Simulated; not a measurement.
# Simulated STM of Ru(0001)-(2x1)-Ce surface alloy, part 3 of 3

What would an STM show on Ru(0001)-(2x1)-Ce surface alloy at several biases?

Plane-wave DFT, PBE-D3(BJ), built-in PAW (the session's first sound run).

So far, work function, upper face (eV): step 2 (relaxing the slab) 3.05; step 3 (images and spectra) 3.06.

## Step 4: Varying the input

Level of this step: plane-wave DFT, PBE-D3(BJ), built-in PAW; Tersoff-Hamann images.

A run with a changed input: it repeats the earlier run that gave the images with kpoints.mp_grid.grid from [12, 24, 1] to [3, 6, 1]; its output block differs too.

Input file input.yaml:

```yaml
crystal:
  lattice:
    - [5.4, 0.0, 0.0]
    - [1.35, 2.3382685902, 0.0]
    - [0.0, 0.0, 24.6432]
  atoms:
    - { symbol: Ru, position: [0.33333333, 0.66666667, 0.3449227373] }
    - { symbol: Ru, position: [0.83333333, 0.66666667, 0.3449227373] }
    - { symbol: Ru, position: [0.0, 0.0, 0.4316971822] }
    - { symbol: Ru, position: [0.5, 0.0, 0.4316971822] }
    - { symbol: Ru, position: [0.3375900608, 0.6624099392, 0.5171360899] }
    - { symbol: Ru, position: [0.8346488021, 0.6653511979, 0.5168435548] }
    - { symbol: Ru, position: [-0.012823034, 0.012823034, 0.6046888403] }
    - { symbol: Ce, position: [0.4894835383, 0.0105164617, 0.6293598482] }
kpoints:
  mp_grid: { grid: [3, 6, 1] }
hamiltonian:
  xc: pbe
  dispersion: d3bj
scf:
  occupations: { method: fermi_dirac, width: 0.05 }
  convergence: { dr2_threshold: 1.0e-09 }
  n_extra_bands: 18
efield:
  axis: 3
  dipole_correction: true
  ramp_position: 0.97
  ramp_width: 0.06
output:
  band_densities: [{ e_range: [-0.7, 0] }, { e_range: [0, 0.7] }]
  write_potential: true
  write_density: true
  volumetric_format: npy
```

Started as:

```sh
> dft run input.yaml --threads 4 --pin off --max-ram 6144MiB --backend cpu --events-out ev --progress --plain --runs-dir out
```

Numbers of over 12 decimals in the logs are rounded to 6 here.

Log:

```text
[...]
Crystal: 8 atoms, lattice volume = 311.161 Å³
Basis set: ecut = 420 eV, 6073 PW (Γ)
Bands: 80, of which v1, the nominal top of the filled ones, is band 62 counted from 1 (61 counted from 0)
Symmetry: 2 space group operations
[...]
k-points: 8 of 18 (time reversal used)
[...]
SCF iter   1: F=—  HF=-47726.966181 eV  |F-HF|=—  |Δ(HF+E_count)|=         —  Δρ=2.51e-2  dr2=1.65e1  ethr=1.77e-3  p=0.166 e·Å  D=9.66e-2 V/Å  ΔV_dip=-2.38 eV  dr2_dipole=5.21e0  V_vac-E_F(+/−)=2.39/4.77 eV  ⟨swp⟩=8.6  Hψ=2881  notcnv=0  defer=2
[...]
SCF iter  13: F=-47726.743928 eV  HF=-47726.743928 eV  |F-HF|=4.75e-9  |Δ(HF+E_count)|=   1.10e-8  Δρ=4.64e-7  dr2=3.66e-10  ethr=1.00e-12  p=0.138 e·Å  D=8.02e-2 V/Å  ΔV_dip=-1.98 eV  dr2_dipole=1.22e-11  V_vac-E_F(+/−)=3.06/5.04 eV  ⟨swp⟩=8.8  Hψ=1987  notcnv=0
SCF 1 converged in 13 iterations: F = -47726.743928 eV  dr2 = 3.66e-10
[...]
SCF converged after 13 iterations
Free energy (F): -47726.743928 eV
[...]
Internal energy: -47726.658279 eV  (E = F + TS)
E sigma→0 (E₀):  -47726.701104 eV
Entropy (-TS):   -0.085649 eV (-10.706 meV/atom)
Fermi energy:    6.148586 eV
Dipole field:    D = 0.080223 V/Å  (p = 0.137950 e·Å, saw-weighted, corrected)
Work function:   Φ+ = 3.0590 eV   Φ− = 5.0360 eV
[...]
--- Band table (eV; the first three rows and the last of 8) ---
  k-point 0: bands = [... 58 lower, 5.4684, 5.5688, 5.9355, 6.2315, 6.3379, 6.3813, 6.4530, 6.7036, ... 14 higher]
  k-point 1: bands = [... 58 lower, 4.9630, 5.0777, 5.2399, 5.4886, 5.6801, 6.1717, 6.3791, 6.3971, ... 14 higher]
  k-point 2: bands = [... 58 lower, 5.5113, 5.9573, 6.1201, 6.3583, 6.4076, 6.4447, 6.4709, 6.5199, ... 14 higher]
  k-point 7: bands = [... 58 lower, 5.0476, 5.3844, 5.5623, 5.8875, 6.1303, 6.2631, 6.3781, 6.4412, ... 14 higher]
--- Band densities, each state counted as filled ---
  window                                       electrons  max residual (eV)  cut levels
  e_range: [-0.7, 0]                            5.444444             3.2e-6           0
  e_range: [0, 0.7]                            12.000000             4.8e-4           0
```

Elapsed: 2.6 s, on 4 threads of AMD EPYC 9R45, shared host; peak memory 0.93 GiB; 9.1 s of CPU time.

| quantity | this run | earlier run | difference |
| --- | --- | --- | --- |
| work function, upper face (eV) | 3.059 | 3.059 | -1.3e-5 |
| work function, lower face (eV) | 5.036 | 5.113 | -0.077 |
| dipole along the normal (e·Å) | 0.1380 | 0.1433 | -0.0054 |
| decay constant at -0.7 V (Å⁻¹) | 0.9357 | 0.9479 | -0.012 |
| corrugation at -0.7 V, setpoint from 3.5 Å (Å) | 0.1877 | 0.1630 | 0.025 |
| decay constant at +0.7 V (Å⁻¹) | 0.8260 | 0.8616 | -0.036 |
| corrugation at +0.7 V, setpoint from 3.5 Å (Å) | 0.4122 | 0.3629 | 0.049 |

What moves beyond 0.01 in its unit (for the dipole 0.5 % and 5e-5 e·Å, for corrugations under 0.1 Å a tenth of their size): work function, lower face (-0.0768 eV), dipole along the normal (-0.00536 e·Å), corrugation at +0.7 V, setpoint from 3.5 Å (+0.0493 Å), decay constant at +0.7 V (-0.0356 Å⁻¹) and corrugation at -0.7 V, setpoint from 3.5 Å (+0.0247 Å), among others.

The change shows in the results, which are not taken further.

## Step 5: A changed input

Another changed input: it repeats the earlier run that gave the images with kpoints.mp_grid.shift to [0.5, 0.5, 0.0] and scf.eigensolver.kind to davidson; its output block differs too.

input.yaml: that of step 4 with these lines changed.

```diff
@@ -15,3 +15,3 @@
 kpoints:
-  mp_grid: { grid: [3, 6, 1] }
+  mp_grid: { grid: [12, 24, 1], shift: [0.5, 0.5, 0.0] }
 hamiltonian:
@@ -23,2 +23,3 @@
   n_extra_bands: 18
+  eigensolver: { kind: davidson }
 efield:
```

Log:

```text
Warning: crystal.symmetry: narrowed to the stabiliser of the k-point mesh — unitary ops 2 → 1; excluded 1 operation that carries a point of the 12×24×1 mesh (shift [0.5, 0.5, 0]) off the mesh (the run samples exactly the mesh kpoints.mp_grid names, as under crystal.symmetry.detect: false, and its converged state has the mesh's symmetry, not the crystal's; ε∞, the Born charges and the force constants of a linear response (`dielectric:` by the response, `phonons.method: dfpt`) are averaged over those of the crystal's operations that the state keeps within a tolerance, where `mesh_tensors`, `unaveraged_element` or `gamma_mean_max_change_ev_ang2` stands beside them; [rest of the remark cut]
[...]
Crystal: 8 atoms, lattice volume = 311.161 Å³
Basis set: ecut = 420 eV, 6073 PW (Γ)
Bands: 80, of which v1, the nominal top of the filled ones, is band 62 counted from 1 (61 counted from 0)
Symmetry: 1 space group operations
k-points: 144 of 288 (time reversal used)
[...]
SCF iter   1: F=—  HF=-47726.961223 eV  |F-HF|=—  |Δ(HF+E_count)|=         —  Δρ=1.88e-2  dr2=8.60e0  ethr=1.77e-3  p=0.166 e·Å  D=9.66e-2 V/Å  ΔV_dip=-2.38 eV  dr2_dipole=2.94e0  V_vac-E_F(+/−)=2.41/4.79 eV  ⟨swp⟩=6.4  Hψ=45749  notcnv=0
[...]
SCF iter   2: F=—  HF=-47726.895761 eV  |F-HF|=—  |Δ(HF+E_count)|=   6.55e-2  Δρ=6.58e-3  dr2=2.51e-1  ethr=1.70e-4  p=0.131 e·Å  D=7.64e-2 V/Å  ΔV_dip=-1.88 eV  dr2_dipole=8.44e-5  V_vac-E_F(+/−)=3.11/4.99 eV  ⟨swp⟩=5.8  Hψ=50702  notcnv=0  defer=67
eigensolver tolerance schedule calibrated: the retry pair's looser diagonalisation under-reported the residual by θ = 0.16 (0.16/decade); ethr = c·dr2/N_el runs at the constant in force after the calibration composes with the one it found (an armed cap, an earlier calibration), c = 4.1e-2
SCF iter   3: F=—  HF=-47726.873123 eV  |F-HF|=—  |Δ(HF+E_count)|=   2.26e-2  Δρ=3.16e-3  dr2=1.25e-1  ethr=8.20e-5  p=0.143 e·Å  D=8.34e-2 V/Å  ΔV_dip=-2.06 eV  dr2_dipole=2.63e-2  V_vac-E_F(+/−)=3.00/5.05 eV  ⟨swp⟩=5.1  Hψ=34616  notcnv=0  defer=8
[...]
SCF iter  12: F=-47726.861396 eV  HF=-47726.861396 eV  |F-HF|=8.08e-10  |Δ(HF+E_count)|=   5.61e-9  Δρ=2.21e-7  dr2=1.23e-10  ethr=2.36e-12 (applied; sched 1.00e-12)  p=0.143 e·Å  D=8.31e-2 V/Å  ΔV_dip=-2.05 eV  dr2_dipole=2.73e-12  V_vac-E_F(+/−)=3.06/5.11 eV  ⟨swp⟩=3.0  Hψ=21654  notcnv=0
SCF 1 converged in 12 iterations: F = -47726.861396 eV  dr2 = 1.23e-10
[...]
SCF converged after 12 iterations
Free energy (F): -47726.861396 eV
[...]
Internal energy: -47726.774128 eV  (E = F + TS)
E sigma→0 (E₀):  -47726.817762 eV
Entropy (-TS):   -0.087268 eV (-10.909 meV/atom)
Fermi energy:    6.103234 eV
Dipole field:    D = 0.083138 V/Å  (p = 0.142962 e·Å, saw-weighted, corrected)
Work function:   Φ+ = 3.0595 eV   Φ− = 5.1083 eV
[...]
--- Band table (eV; the first three rows and the last of 144) ---
  k-point 0: bands = [... 58 lower, 5.4769, 5.5578, 5.9127, 6.2197, 6.2703, 6.3859, 6.4328, 6.6537, ... 14 higher]
  k-point 1: bands = [... 58 lower, 5.4210, 5.5242, 5.7769, 6.0845, 6.2538, 6.3585, 6.4416, 6.4897, ... 14 higher]
  k-point 2: bands = [... 58 lower, 5.3183, 5.4641, 5.5646, 5.7956, 6.0169, 6.3642, 6.3871, 6.4959, ... 14 higher]
  k-point 143: bands = [... 58 lower, 5.2486, 5.3854, 5.4624, 5.6548, 5.8019, 5.8312, 5.9701, 6.0696, ... 14 higher]
--- Band densities, each state counted as filled ---
  window                                       electrons  max residual (eV)  cut levels
  e_range: [-0.7, 0]                            6.416667             1.5e-5           0
  e_range: [0, 0.7]                            10.541667             4.6e-4           0
```

It took 52 s on 4 threads; peak memory 3 GiB; 3.4 min of CPU time.

This step gave:

* energy at zero smearing: -47726.8178 eV
* work function, lower face: 5.108 eV
* dipole along the normal: 0.1430 e·Å
* decay constant at -0.7 V: 0.9470 Å⁻¹
* decay constant at +0.7 V: 0.8592 Å⁻¹
* step between the vacuum levels: -2.049 eV

Tip height over the top atom over a1 and a2. Constant current at the density 3.003e-04 e/Å^3, sample bias -0.7 V.

Ten even steps from '0' (3.40 Å) to '9' (3.56 Å):
```
99987542100013467899
99987653210012457889
99987754321112356789
89888765432222345778
88887765543323345678
78877766554433445677
77777766655444455667
77766666665555555667
66666556666666666666
66655555566666667777
66554444556677777777
76554333455677788877
76544322345677888888
77653222234567889988
87654211123467889999
88754210012456789999
98764310001346789999
99865320000235689999
99876421000134678999
99876532000023568999
```
Columns: a1 from 0 to 0.95; rows upwards: a2 from 0 to 0.95.

Tip height over the top atom over a1 and a2. Constant current at the density 3.461e-04 e/Å^3, sample bias +0.7 V.

Ten even steps from '_' (3.31 Å) to '@' (3.67 Å):
```
....::--++****##########**++==--::......
....::==++**####%%%%####**++==--::....__
....::==++**##%%%%%%%%##**++==--::..____
__..::==++**##%%%%%%%%##**++==::....____
__..::--++**##%%@@@@%%%%**++==::....____
__..::--++**%%%%@@@@@@%%##++==--..______
__..::--++**##@@@@@@@@%%##**==--..______
____..--==**##%%@@@@@@@@%%**++--..______
____..::==**##%%@@@@@@@@%%##++--::..____
____..::==++##%%@@@@@@@@%%##++==::..____
____..::--++**%%@@@@@@@@%%##**==::..____
____..::--++**##%%@@@@@@%%##**==--..____
____..::--==**##%%@@@@@@%%##**==--..____
____..::--==**##%%%%@@@@%%##**==--::..__
__....::--==++**##%%%%%%%%##**==--::..__
__....::--==++**##%%%%%%%%##**==--::..__
....::----==++**####%%%%####**==--::....
....::--==++****##########**++==--::....
....::--==++****########****++==--::....
....::--==++**##########**++++==--::....
```
Columns: a1 from 0 to 0.95; rows upwards: a2 from 0 to 0.95.

| quantity | this run | earlier run | difference |
| --- | --- | --- | --- |
| work function, upper face (eV) | 3.059 | 3.059 | 4.5e-4 |
| work function, lower face (eV) | 5.108 | 5.113 | -0.0045 |
| dipole along the normal (e·Å) | 0.1430 | 0.1433 | -3.4e-4 |
| decay constant at -0.7 V (Å⁻¹) | 0.9470 | 0.9479 | -8.7e-4 |
| corrugation at -0.7 V, setpoint from 3.5 Å (Å) | 0.1647 | 0.1630 | 0.0016 |
| decay constant at +0.7 V (Å⁻¹) | 0.8592 | 0.8616 | -0.0025 |
| corrugation at +0.7 V, setpoint from 3.5 Å (Å) | 0.3611 | 0.3629 | -0.0019 |

Nothing in the table moves by 0.01 in its unit (for the dipole 0.5 % and 5e-5 e·Å).

## Step 6: Outcome

| Quantity | Value |
| --- | --- |
| work function | 3.06 eV |
| filled states, sample bias -0.2 V, setpoint the mean density at 3.5 Å | corrugation 0.17 Å, highest over Ru |
| filled states, sample bias -0.7 V, setpoint the mean density at 3.5 Å | corrugation 0.16 Å, highest over Ru |
| filled states, sample bias -1.5 V, setpoint the mean density at 3.5 Å | corrugation 0.18 Å, highest over Ru |
| empty states, sample bias +0.2 V, setpoint the mean density at 3.5 Å | corrugation 0.28 Å, highest over Ru |
| empty states, sample bias +0.7 V, setpoint the mean density at 3.5 Å | corrugation 0.36 Å, highest 1.3 Å off the nearest upper atom (Ce) |
| empty states, sample bias +1.5 V, setpoint the mean density at 3.5 Å | corrugation 0.34 Å, highest 1.4 Å off the nearest upper atom (Ce) |

What this shows: The bright spots lie over Ru in the filled states and over Ru or, by bias and height, over a site between the upper atoms in the empty states, with corrugations from 0.16 to 0.36 Å. Between 3 and 5 Å the density falls as exp(−2κz) with κ from 0.68 to 1.00 Å⁻¹, so the current drops by a factor of 3.9 to 7.4 per ångström. The Tersoff-Hamann model takes an s-wave tip and leaves out forces between tip and sample. The in-plane cell was held at the value typed in, not relaxed. The main runs have no spin polarisation; a magnetic state could lie lower and would change these results. Spin-orbit coupling is left out, which matters for the bands of elements this heavy.

[Logs are printed without paths, hosts, clocks, repeated set-up lines and the standing remarks that a program may print on its own settings, such as how far it seeks lower states.]

[Hosts, paths, dates, database ids (printed as entryN), source tags and the programs' standing remarks are cut or masked in the printed files.]
